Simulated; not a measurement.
Records of electronic-structure calculations.

```
! title: The Sb2Se3 quintuple layer monolayer under a gate
! method: plane-wave DFT, PBE-D3(BJ), built-in PAW (and 2 further levels or steps)
! program: unnamed code
! settings of one run: cutoff 420 eV, 42×42×1 k-mesh, Fermi-Dirac occupations, smearing width 0.02585 eV, 1 layers, stack Sb2Se3 quintuple layer monolayer, gates one, above, added electrons 0, PAW set soft 2, distance from the layer to a gate 5 Å
! cost: 12 runs, 52 min in all on 4 threads of Arm Neoverse V1, shared host (the runs of this entry)
! notes: The program’s warnings: xc potential rough in thin density. Spin-orbit coupling is left out, which matters for the bands of elements this heavy.
! gap with uncharged gates: 0.596 eV
! gate voltage at 10×10¹³ holes per cm²: -7.68 V
! Fermi level shift at 10×10¹³ holes per cm²: -0.38 eV
! gate voltage at 10×10¹³ electrons per cm²: +7.78 V
! Fermi level shift at 10×10¹³ electrons per cm²: +0.87 eV
! total capacitance near 8×10¹³ holes per cm²: 2.15 µF/cm²
! mean quantum capacitance near 8×10¹³ electrons per cm²: 78 µF/cm²
CELL_PARAMETERS angstrom
4.00739 0.00000 0.00000
-2.00370 3.47050 0.00000
0.00000 0.00000 44.09196
ATOMIC_POSITIONS crystal
Se 0.33333 0.66667 0.42185
Sb 0.66667 0.33333 0.45733
Se 0.00000 0.00000 0.50000
Sb 0.33333 0.66667 0.54267
Se 0.66667 0.33333 0.57815
```

[Logs are printed without paths, hosts, clocks, repeated set-up lines and the standing remarks that a program may print on its own settings, such as how far it seeks lower states.]

[Hosts, paths, dates, database ids (printed as entryN), source tags and the programs' standing remarks are cut or masked in the printed files.]

[Maps of the electrostatic potential energy from the program leave out the sawtooth potential of an applied field or a dipole correction, so their vacuum need not be flat; planar profiles and work functions include it.]
